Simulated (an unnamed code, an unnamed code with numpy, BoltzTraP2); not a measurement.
# Carriers in KLiI2 (invented, CuAu-ordered zincblende type), part 2 of 3

How do electrons and holes move in KLiI2 (invented, CuAu-ordered zincblende type)? Find the band edges, their curvature and the transport coefficients against doping.

unnamed code; DFT PBEsol, scalar-relativistic, plane waves, PAW.

So far, gap on the ground-state mesh (eV): step 2 (a first look on a coarse mesh) 3.97; step 3 (relaxing cell and atoms) 3.71; step 4 (relaxing cell and atoms, k-mesh 6×6×4, smearing width 0.02 eV) 3.70. The relaxed cell has a = 4.841, c = 7.453 Å (conventional setting).

### 6. Band mesh and path

Transport needs the bands over the whole zone. They are solved at fixed density on 12×12×8 points, with empty bands.

The input, input.yaml:

```yaml
crystal:
  lattice:
    - [4.8406302193, 0.0, 0.0]
    - [0.0, 4.8406302193, 0.0]
    - [0.0, 0.0, 7.4531039878]
  atoms:
    - { symbol: Li, position: [0.0, 0.0, 0.0] }
    - { symbol: K, position: [0.5, 0.5, 0.5] }
    - { symbol: I, position: [0.0, 0.5, 0.1883839449] }
    - { symbol: I, position: [0.5, 0.0, 0.8116160551] }
kpoints:
  mp_grid: { grid: [6, 6, 4] }
  band_path:
    path:
      - [[0.0, 0.0, 0.0], [0.0, 0.5, 0.0], [0.5, 0.5, 0.0], [0.0, 0.0, 0.0], [0.0, 0.0, 0.5], [0.0, 0.5, 0.5], [0.5, 0.5, 0.5], [0.0, 0.0, 0.5]]
      - [[0.0, 0.5, 0.0], [0.0, 0.5, 0.5]]
      - [[0.5, 0.5, 0.0], [0.5, 0.5, 0.5]]
    npoints: 8
hamiltonian:
  xc: pbesol
scf:
  occupations: { method: gaussian, width: 0.01 }
  n_extra_bands: 10
output:
  eigenvalues: true
  boltztrap: { nscf_kmesh: [12, 12, 8] }
checkpoint:
  read: start.run
  write: ck
  compress: false
  write_wavefunctions: false
  write_every: 100000
```

Run with:

```console
> dft run input.yaml --threads 2 --pin off --max-ram 5120MiB --backend cpu --events-out ev --progress --plain --runs-dir out
```

Numbers of over 12 decimals in the logs are rounded to 6 here.

The log of the run:

```text
Warning: checkpoint.read: basis.xc_grid differs: saved 2, current 1 (points along each axis for each point of the dense box; where the key is left out runs that use forces, runs that use the stress, dielectric runs by a finite field, finite-displacement phonons, runs of phonons.displacement_patterns under a GGA or a meta-GGA, phonons by method: dfpt, dielectric runs by the response, runs on support functions, runs on [...]
[...]
Crystal: 4 atoms, lattice volume = 174.639 Å³
Basis set: ecut = 420 eV, 3421 PW (Γ)
Bands: 33, of which v1, the nominal top of the filled ones, is band 23 counted from 1 (22 counted from 0)
Symmetry: 8 space group operations
[...]
k-points: 30 of 144 (time reversal used)
[...]
SCF iter   3: F=-16588.615420 eV  HF=-16588.615420 eV  |F-HF|=6.20e-9  |Δ(HF+E_count)|=   4.35e-9  Δρ=4.20e-7  dr2=3.05e-10  ethr=1.98e-12  ⟨swp⟩=1.0  Hψ=2834  notcnv=0
SCF 1 converged in 3 iterations: F = -16588.615420 eV  dr2 = 3.05e-10
[...]
NSCF: frozen V_eff on 75 k-points
[...]
SCF converged after 3 iterations
Free energy (F): -16588.615420 eV
[...]
Internal energy: -16588.615420 eV  (E = F + TS)
E sigma→0 (E₀):  -16588.615420 eV
Fermi energy:    3.047002 eV
[...]
--- Band table (eV; the first three rows and the last of 30) ---
  k-point 0: bands = [... 19 lower, 0.4356, 0.9564, 1.1723, 1.1723, 4.8950, 5.7923, 7.1896, 8.3532, ... 6 higher]
  k-point 1: bands = [... 19 lower, 0.4249, 0.7724, 1.1858, 1.1858, 5.3057, 5.9790, 7.2837, 7.7968, ... 6 higher]
  k-point 2: bands = [... 19 lower, 0.4146, 0.5360, 1.1990, 1.1990, 5.9528, 6.2880, 6.7831, 7.8755, ... 6 higher]
  k-point 29: bands = [... 19 lower, 0.2333, 0.4937, 0.4937, 0.7126, 6.6316, 6.6316, 7.1241, 8.6502, ... 6 higher]
```

It took 48 s on 2 threads of Arm Neoverse V2, shared host; peak memory 0.63 GiB; 96 s of CPU time.

Numbers from this step:

| Item | Value |
| --- | --- |
| energy per atom | -4147.1539 eV |
| direct gap on the ground-state mesh | 3.723 eV |

Electronic bands along the path, in eV, zero at the Fermi level of the run; v1 is the highest filled band, c1 the lowest empty one:

| point | v4 | v3 | v2 | v1 | c1 | c2 | c3 | c4 |
| --- | --- | --- | --- | --- | --- | --- | --- | --- |
| Γ | -2.61 | -2.09 | -1.88 | -1.88 | 1.85 | 2.75 | 4.14 | 5.31 |
| halfway | -2.51 | -2.30 | -2.05 | -1.89 | 2.59 | 3.33 | 4.64 | 5.01 |
| X | -2.39 | -2.31 | -2.30 | -1.94 | 3.79 | 3.82 | 3.97 | 4.88 |
| halfway | -2.74 | -2.49 | -2.32 | -2.00 | 3.33 | 3.41 | 4.33 | 5.16 |
| M | -2.69 | -2.54 | -2.54 | -2.06 | 3.19 | 3.19 | 3.50 | 5.06 |
| halfway | -2.87 | -2.46 | -2.17 | -1.93 | 2.93 | 3.79 | 4.63 | 5.06 |
| Γ | -2.61 | -2.09 | -1.88 | -1.88 | 1.85 | 2.75 | 4.14 | 5.31 |
| halfway | -2.62 | -2.27 | -1.86 | -1.86 | 2.26 | 2.93 | 4.24 | 4.75 |
| Z | -2.63 | -2.51 | -1.85 | -1.85 | 2.91 | 3.24 | 3.74 | 4.83 |
| halfway | -2.52 | -2.25 | -2.01 | -1.88 | 2.96 | 3.83 | 4.19 | 4.71 |
| R | -2.39 | -2.21 | -2.02 | -1.94 | 3.19 | 3.80 | 4.70 | 4.71 |
| halfway | -2.77 | -2.37 | -2.29 | -2.07 | 3.72 | 3.94 | 4.19 | 4.53 |
| A | -2.81 | -2.55 | -2.55 | -2.33 | 3.58 | 3.58 | 4.08 | 5.60 |
| halfway | -2.88 | -2.30 | -2.16 | -1.96 | 3.29 | 4.03 | 4.64 | 5.03 |
| Z | -2.63 | -2.51 | -1.85 | -1.85 | 2.91 | 3.24 | 3.74 | 4.83 |
| jump to X | -2.39 | -2.31 | -2.30 | -1.94 | 3.79 | 3.82 | 3.97 | 4.88 |
| halfway | -2.39 | -2.26 | -2.15 | -1.94 | 3.39 | 3.85 | 4.44 | 4.64 |
| R | -2.39 | -2.21 | -2.02 | -1.94 | 3.19 | 3.80 | 4.70 | 4.71 |
| jump to M | -2.69 | -2.54 | -2.54 | -2.06 | 3.19 | 3.19 | 3.50 | 5.06 |
| halfway | -2.75 | -2.55 | -2.55 | -2.18 | 3.36 | 3.36 | 3.74 | 5.35 |
| A | -2.81 | -2.55 | -2.55 | -2.33 | 3.58 | 3.58 | 4.08 | 5.60 |

The path shows an indirect gap of 3.70 eV (valence top at Z, conduction bottom at Γ). The least direct gap is 3.72 eV.

### 7. Effective masses

The curvature is taken from levels at small steps around each extremum, in 13 directions and at two step lengths.

input.yaml, the sections that differ from step 6:

```yaml
kpoints:
  mp_grid: { grid: [6, 6, 4] }
output:
  eigenvalues: true
  eigenstates:
    kpoints:
      - [0.0, 0.0, 0.0]
      - [0.006163282, 0.0, 0.0]
      - [0.0, 0.006163282, 0.0]
      - [0.0, 0.0, 0.009489587]
      - [0.004358098, 0.004358098, 0.0]
      - [0.004358098, -0.004358098, 0.0]
      - [0.004358098, 0.0, 0.006710151]
      - [0.004358098, 0.0, -0.006710151]
      [... 98 more points cut here ...]
# crystal, hamiltonian, scf, checkpoint: as in step 6
```

The log of the run:

```text
[...]
Crystal: 4 atoms, lattice volume = 174.639 Å³
Basis set: ecut = 420 eV, 3421 PW (Γ)
Bands: 33, of which v1, the nominal top of the filled ones, is band 23 counted from 1 (22 counted from 0)
Symmetry: 8 space group operations
[...]
k-points: 30 of 144 (time reversal used)
[...]
SCF iter   3: F=-16588.615420 eV  HF=-16588.615420 eV  |F-HF|=6.20e-9  |Δ(HF+E_count)|=   4.35e-9  Δρ=4.20e-7  dr2=3.05e-10  ethr=1.98e-12  ⟨swp⟩=1.0  Hψ=2834  notcnv=0
SCF 1 converged in 3 iterations: F = -16588.615420 eV  dr2 = 3.05e-10
[...]
SCF converged after 3 iterations
Free energy (F): -16588.615420 eV
[...]
Internal energy: -16588.615420 eV  (E = F + TS)
E sigma→0 (E₀):  -16588.615420 eV
Fermi energy:    3.047002 eV
[...]
--- Band table (eV; the first three rows and the last of 30) ---
  k-point 0: bands = [... 19 lower, 0.4356, 0.9564, 1.1723, 1.1723, 4.8950, 5.7923, 7.1896, 8.3532, ... 6 higher]
  k-point 1: bands = [... 19 lower, 0.4249, 0.7724, 1.1858, 1.1858, 5.3057, 5.9790, 7.2837, 7.7968, ... 6 higher]
  k-point 2: bands = [... 19 lower, 0.4146, 0.5360, 1.1990, 1.1990, 5.9528, 6.2880, 6.7831, 7.8755, ... 6 higher]
  k-point 29: bands = [... 19 lower, 0.2333, 0.4937, 0.4937, 0.7126, 6.6316, 6.6316, 7.1241, 8.6502, ... 6 higher]
```

Wall time 32 s (2 threads); peak memory 0.56 GiB; 63 s of CPU time.

This step gave:

| Item | Value |
| --- | --- |
| gap | 3.696 eV |
| least direct gap at the extrema | 3.723 eV |

Principal masses from central differences at 0.008 and 0.03 1/Å; none where several bands meet, where no mass tensor could be fitted or where the gap at the point is too small for a parabola. Band extrema:

| band | point | k1 | k2 | k3 | valleys in the zone | degeneracy | E - E_VBM (eV) | direct gap there (eV) | m1 (m_e) | m2 (m_e) | m3 (m_e) | DOS mass of one valley (m_e) | conductivity mass (m_e) | non-parabolicity (1/eV) |
| --- | --- | --- | --- | --- | --- | --- | --- | --- | --- | --- | --- | --- | --- | --- |
| conduction | Γ | 0 | 0 | 0 | 1 | 1 | 3.696 | 3.723 | 0.374 | 0.4 | 0.4 | 0.391 | 0.391 | - |
| valence | Z | 0 | 0 | -0.5 | 1 | 2 | 0 | 4.754 | - | - | - | - | - | - |

Cartesian directions of the cell. Directional masses, by row:

| band | point | branch from the edge | offset from the edge (eV) | m along 100 (m_e) | m along 010 (m_e) | m along 001 (m_e) | m along 110 (m_e) | m along 101 (m_e) | m along 011 (m_e) | m along 111 (m_e) |
| --- | --- | --- | --- | --- | --- | --- | --- | --- | --- | --- |
| conduction | Γ | 1 | 0 | 0.4 | 0.4 | 0.374 | 0.4 | 0.386 | 0.386 | 0.391 |
| valence | Z | 1 | 0 | 14.1 | 14.1 | 10.6 | 2.12 | 12.1 | 12.1 | 2.89 |
| valence | Z | 2 | 0 | 1.05 | 1.05 | 10.6 | 1.81 | 1.91 | 1.91 | 2.5 |

The band alignment (eV, zero at the valence-band maximum):

|  | energy (eV) |
| --- | --- |
| conduction Γ | 3.70 |
| valence Z | 0.00 |
| valence Z | 0.00 |

The refined gap is 3.696 eV, within a few meV of the value on the ground-state mesh. Spin–orbit coupling is left out, and with these heavy atoms it can move the edges and change the masses.

### 8. Transport from the interpolated bands

The bands are interpolated by star functions and summed on a fine mesh. With rigid bands and one relaxation time τ, the Seebeck coefficient is free of τ and the conductivities scale with it.

This step: DFT PBEsol, scalar-relativistic, plane waves, PAW (unnamed code with numpy post-processing).

Numbers from this step:

```yaml
hole_density_of_states_mass_at_300_k: 10.9 m_e, all valleys
electron_density_of_states_mass_at_300_k: 0.402 m_e, all valleys; rough where light
gap_used: 3.696 eV
```

Rigid bands, constant relaxation time; rows that the mesh does not resolve are left out; y agrees with x. Transport, by row, the first 40 of 48 rows:

| T (K) | doping (cm^-3, + holes) | mu - E_VBM (eV) | S x (uV/K) | S z (uV/K) | sigma/tau x (1/(Ω m s)) | sigma/tau z (1/(Ω m s)) | kappa_e/tau x (W/(m K s)) | kappa_e/tau z (W/(m K s)) | S² sigma/tau x (W/(m K² s)) | S² sigma/tau z (W/(m K² s)) | R_H, B along z (cm³/C) | Lorenz number (1e-8 V²/K²) | conductivity mass (m_e) | minority/majority carriers | mean S with tau ~ 1/DOS (uV/K) |
| --- | --- | --- | --- | --- | --- | --- | --- | --- | --- | --- | --- | --- | --- | --- | --- |
| 300 | -1.00e21 | 4.399 | -13.2 | -12 | 3.83e19 | 4.41e19 | 2.78e14 | 3.18e14 | 6.71e9 | 6.39e9 | -0.00626 | 2.41 | 0.7 | 1.20e-74 | 2.3 |
| 300 | -3.00e20 | 4.06 | -27.6 | -28.8 | 1.58e19 | 1.79e19 | 1.14e14 | 1.29e14 | 1.21e10 | 1.48e10 | -0.0208 | 2.4 | 0.511 | 1.90e-68 | -10.5 |
| 300 | -1.00e20 | 3.88 | -55.6 | -56.6 | 6.11e18 | 6.68e18 | 4.21e13 | 4.62e13 | 1.89e10 | 2.14e10 | -0.0625 | 2.3 | 0.447 | 5.90e-65 | -31.5 |
| 300 | -3.00e19 | 3.775 | -112.8 | -113.2 | 1.95e18 | 2.12e18 | 1.22e13 | 1.33e13 | 2.49e10 | 2.71e10 | -0.208 | 2.1 | 0.421 | 1.20e-62 | -78 |
| 300 | -1.00e19 | 3.721 | -188 | -187.9 | 6.63e17 | 7.18e17 | 3.87e12 | 4.22e12 | 2.34e10 | 2.54e10 | -0.624 | 1.95 | 0.413 | 2.80e-61 | -147.3 |
| 300 | -3.00e18 | 3.681 | -283.8 | -283.4 | 2.00e17 | 2.17e17 | 1.12e12 | 1.23e12 | 1.61e10 | 1.75e10 | -2.08 | 1.87 | 0.41 | 4.40e-60 | -239.6 |
| 300 | -1.00e18 | 3.65 | -376.1 | -375.5 | 6.69e16 | 7.27e16 | 3.71e11 | 4.05e11 | 9.47e9 | 1.02e10 | -6.24 | 1.85 | 0.409 | 4.40e-59 | -330.5 |
| 300 | -1.00e17 | 3.589 | -573.4 | -572.8 | 6.70e15 | 7.28e15 | 3.69e10 | 4.03e10 | 2.20e9 | 2.39e9 | -62.4 | 1.84 | 0.409 | 4.70e-57 | -527.2 |
| 300 | 1.00e17 | 0.2355 | 956.4 | 961.7 | 7.30e14 | 5.29e13 | 2.42e9 | 3.68e8 | 6.67e8 | 48900000 | 57.5 | 1.15 | 5.59 | 4.70e-57 | 916.9 |
| 300 | 1.00e18 | 0.176 | 758 | 763.3 | 7.30e15 | 5.29e14 | 2.42e10 | 3.68e9 | 4.19e9 | 3.08e8 | 5.75 | 1.15 | 5.59 | 4.70e-59 | 718.5 |
| 300 | 3.00e18 | 0.1475 | 663.3 | 668.7 | 2.19e16 | 1.59e15 | 7.26e10 | 1.10e10 | 9.63e9 | 7.09e8 | 1.92 | 1.15 | 5.59 | 5.20e-60 | 623.8 |
| 300 | 1.00e19 | 0.1164 | 559.6 | 565.2 | 7.29e16 | 5.28e15 | 2.42e11 | 3.68e10 | 2.28e10 | 1.69e9 | 0.577 | 1.15 | 5.6 | 4.70e-61 | 520.2 |
| 300 | 3.00e19 | 0.0878 | 465 | 471.2 | 2.18e17 | 1.57e16 | 7.25e11 | 1.10e11 | 4.71e10 | 3.49e9 | 0.193 | 1.15 | 5.62 | 5.20e-62 | 425.8 |
| 300 | 1.00e20 | 0.0561 | 361.6 | 369.9 | 7.19e17 | 5.15e16 | 2.41e12 | 3.67e11 | 9.40e10 | 7.04e9 | 0.0589 | 1.16 | 5.68 | 4.50e-63 | 323 |
| 300 | 3.00e20 | 0.0259 | 267.9 | 282 | 2.09e18 | 1.47e17 | 7.20e12 | 1.10e12 | 1.50e11 | 1.17e10 | 0.0206 | 1.19 | 5.85 | 4.70e-64 | 231.1 |
| 300 | 1.00e21 | -0.011 | 167.6 | 201.6 | 6.28e18 | 4.27e17 | 2.35e13 | 3.54e12 | 1.76e11 | 1.74e10 | 0.00719 | 1.3 | 6.51 | 3.40e-65 | 136.8 |
| 600 | -1.00e21 | 4.391 | -27 | -23.3 | 3.78e19 | 4.32e19 | 5.42e14 | 5.89e14 | 2.76e10 | 2.33e10 | -0.00631 | 2.35 | 0.712 | 3.40e-37 | 5.3 |
| 600 | -3.00e20 | 4.052 | -55.1 | -57.2 | 1.56e19 | 1.76e19 | 2.12e14 | 2.40e14 | 4.72e10 | 5.75e10 | -0.0209 | 2.28 | 0.521 | 7.90e-34 | -23.4 |
| 600 | -1.00e20 | 3.867 | -104.3 | -106.4 | 5.93e18 | 6.52e18 | 7.42e13 | 8.26e13 | 6.45e10 | 7.39e10 | -0.0627 | 2.09 | 0.46 | 8.50e-32 | -65.6 |
| 600 | -3.00e19 | 3.748 | -184.4 | -185.9 | 1.88e18 | 2.05e18 | 2.16e13 | 2.39e13 | 6.39e10 | 7.07e10 | -0.209 | 1.93 | 0.437 | 2.80e-30 | -139.2 |
| 600 | -1.00e19 | 3.673 | -271 | -272.2 | 6.36e17 | 6.92e17 | 7.03e12 | 7.79e12 | 4.68e10 | 5.13e10 | -0.626 | 1.85 | 0.43 | 3.60e-29 | -223 |
| 600 | -3.00e18 | 3.604 | -371.8 | -372.9 | 1.92e17 | 2.09e17 | 2.09e12 | 2.31e12 | 2.65e10 | 2.90e10 | -2.09 | 1.82 | 0.428 | 4.60e-28 | -322.5 |
| 600 | -1.00e18 | 3.546 | -465.6 | -466.6 | 6.41e16 | 6.97e16 | 6.94e11 | 7.69e11 | 1.39e10 | 1.52e10 | -6.26 | 1.82 | 0.427 | 4.20e-27 | -416 |
| 600 | -1.00e17 | 3.426 | -663.6 | -664.6 | 6.42e15 | 6.98e15 | 6.93e10 | 7.67e10 | 2.83e9 | 3.08e9 | -62.6 | 1.81 | 0.427 | 4.30e-25 | -613.8 |
| 600 | 1.00e17 | 0.5251 | 1027 | 1116 | 4.63e14 | 5.13e13 | 3.37e9 | 7.28e8 | 4.89e8 | 63900000 | 81.3 | 1.27 | 8.64 | 4.30e-25 | 1027 |
| 600 | 1.00e18 | 0.406 | 828.5 | 917.5 | 4.63e15 | 5.13e14 | 3.37e10 | 7.28e9 | 3.18e9 | 4.32e8 | 8.13 | 1.27 | 8.65 | 4.30e-27 | 828.3 |
| 600 | 3.00e18 | 0.3492 | 733.8 | 822.9 | 1.39e16 | 1.54e15 | 1.01e11 | 2.18e10 | 7.48e9 | 1.04e9 | 2.71 | 1.27 | 8.65 | 4.80e-28 | 733.6 |
| 600 | 1.00e19 | 0.2869 | 630.1 | 719.2 | 4.63e16 | 5.13e15 | 3.38e11 | 7.28e10 | 1.84e10 | 2.65e9 | 0.813 | 1.28 | 8.65 | 4.30e-29 | 630 |
| 600 | 3.00e19 | 0.2299 | 535.4 | 624.7 | 1.39e17 | 1.54e16 | 1.01e12 | 2.18e11 | 3.98e10 | 6.01e9 | 0.271 | 1.28 | 8.66 | 4.80e-30 | 535.5 |
| 600 | 1.00e20 | 0.1672 | 431.9 | 521.6 | 4.60e17 | 5.13e16 | 3.38e12 | 7.25e11 | 8.57e10 | 1.40e10 | 0.0817 | 1.28 | 8.71 | 4.30e-31 | 432.5 |
| 600 | 3.00e20 | 0.109 | 337.7 | 428.8 | 1.36e18 | 1.54e17 | 1.02e13 | 2.16e12 | 1.55e11 | 2.83e10 | 0.0275 | 1.31 | 8.84 | 4.60e-32 | 339.8 |
| 600 | 1.00e21 | 0.0417 | 235.8 | 330.6 | 4.29e18 | 5.16e17 | 3.41e13 | 7.05e12 | 2.39e11 | 5.64e10 | 0.00848 | 1.38 | 9.29 | 3.80e-33 | 243.3 |
| 900 | -1.00e21 | 4.377 | -42.3 | -32.8 | 3.69e19 | 4.14e19 | 7.91e14 | 7.70e14 | 6.60e10 | 4.45e10 | -0.0064 | 2.27 | 0.734 | 1.30e-24 | 7.1 |
| 900 | -3.00e20 | 4.038 | -81.3 | -83 | 1.51e19 | 1.71e19 | 2.92e14 | 3.24e14 | 9.97e10 | 1.18e11 | -0.0211 | 2.13 | 0.537 | 3.50e-22 | -37.9 |
| 900 | -1.00e20 | 3.844 | -143.6 | -146.1 | 5.69e18 | 6.30e18 | 1.00e14 | 1.12e14 | 1.17e11 | 1.35e11 | -0.0631 | 1.96 | 0.478 | 1.30e-20 | -96 |
| 900 | -3.00e19 | 3.704 | -232.6 | -234.9 | 1.79e18 | 1.97e18 | 2.96e13 | 3.31e13 | 9.69e10 | 1.09e11 | -0.21 | 1.85 | 0.457 | 2.60e-19 | -181.7 |
| 900 | -1.00e19 | 3.605 | -322.6 | -324.8 | 6.06e17 | 6.64e17 | 9.78e12 | 1.09e13 | 6.30e10 | 7.00e10 | -0.63 | 1.81 | 0.451 | 2.80e-18 | -270.3 |
| 900 | -3.00e18 | 3.507 | -424.7 | -426.8 | 1.83e17 | 2.00e17 | 2.92e12 | 3.26e12 | 3.29e10 | 3.64e10 | -2.1 | 1.79 | 0.449 | 3.30e-17 | -371.8 |
| 900 | -1.00e18 | 3.42 | -518.9 | -521 | 6.09e16 | 6.68e16 | 9.73e11 | 1.09e12 | 1.64e10 | 1.81e10 | -6.3 | 1.79 | 0.448 | 3.00e-16 | -465.8 |
| 900 | -1.00e17 | 3.241 | -717.1 | -719.2 | 6.10e15 | 6.68e15 | 9.73e10 | 1.09e11 | 3.14e9 | 3.45e9 | -62.9 | 1.78 | 0.448 | 3.00e-14 | -664 |

Mean of the diagonal. Table of Seebeck coefficient by p-type doping:

| p-type doping (cm^-3) | 300 K (μV/K) | 600 K (μV/K) | 900 K (μV/K) |
| --- | --- | --- | --- |
| 1.0e17 | 958 | 1057 | 1096 |
| 1.0e18 | 760 | 858 | 898 |
| 3.0e18 | 665 | 764 | 803 |
| 1.0e19 | 562 | 660 | 700 |
| 3.0e19 | 467 | 565 | 605 |
| 1.0e20 | 364 | 462 | 501 |
| 3.0e20 | 273 | 368 | 407 |
| 1.0e21 | 179 | 267 | 304 |

The density of states has structure finer than the step of the table below, so its rows give means over 0.2 eV, whole bins alone (the curve runs from -1.5 to 5.18 eV). Peaks (eV: height): -1.18: 12.2, -0.38: 12.9, -0.10: 17.5.

Density of states against energy, zero at the valence-band maximum; means over each step:

| energy (eV) | density of states (states/eV/cell) |
| --- | --- |
| -1.4 | 4.70 |
| -1.2 | 9.30 |
| -1.0 | 5.72 |
| -0.8 | 4.99 |
| -0.6 | 7.37 |
| -0.4 | 9.26 |
| -0.2 | 9.57 |
| 0.0 | 5.38 |
| 0.2 | 0 |
| 0.4 | 0 |
| 0.6 | 0 |
| 0.8 | 0 |
| 1.0 | 0 |
| 1.2 | 0 |
| 1.4 | 0 |
| 1.6 | 0 |
| 1.8 | 0 |
| 2.0 | 0 |
| 2.2 | 0 |
| 2.4 | 0 |
| 2.6 | 0 |
| 2.8 | 0 |
| 3.0 | 0 |
| 3.2 | 0 |
| 3.4 | 0 |
| 3.6 | 0.00160 |
| 3.8 | 0.0991 |
| 4.0 | 0.208 |
| 4.2 | 0.337 |
| 4.4 | 0.508 |
| 4.6 | 0.902 |
| 4.8 | 2.03 |
| 5.0 | 3.26 |

Settings: bands on 12×12×8 points, 927 star functions (5 a point), sums on 72×72×48; no shift of the gap.

The thermal density-of-states mass of electrons, 0.40 mₑ, agrees with 0.39 mₑ from the curvature and the valley count.

(Part 2 of 3 ends here.)

[Launcher and loader lines and one remark on files are left out of these logs.]

[Logs are printed without paths, hosts, clocks, repeated set-up lines and the standing remarks that a program may print on its own settings, such as how far it seeks lower states.]

[Hosts, paths, dates, database ids (printed as entryN), source tags and the programs' standing remarks are cut or masked in the printed files.]
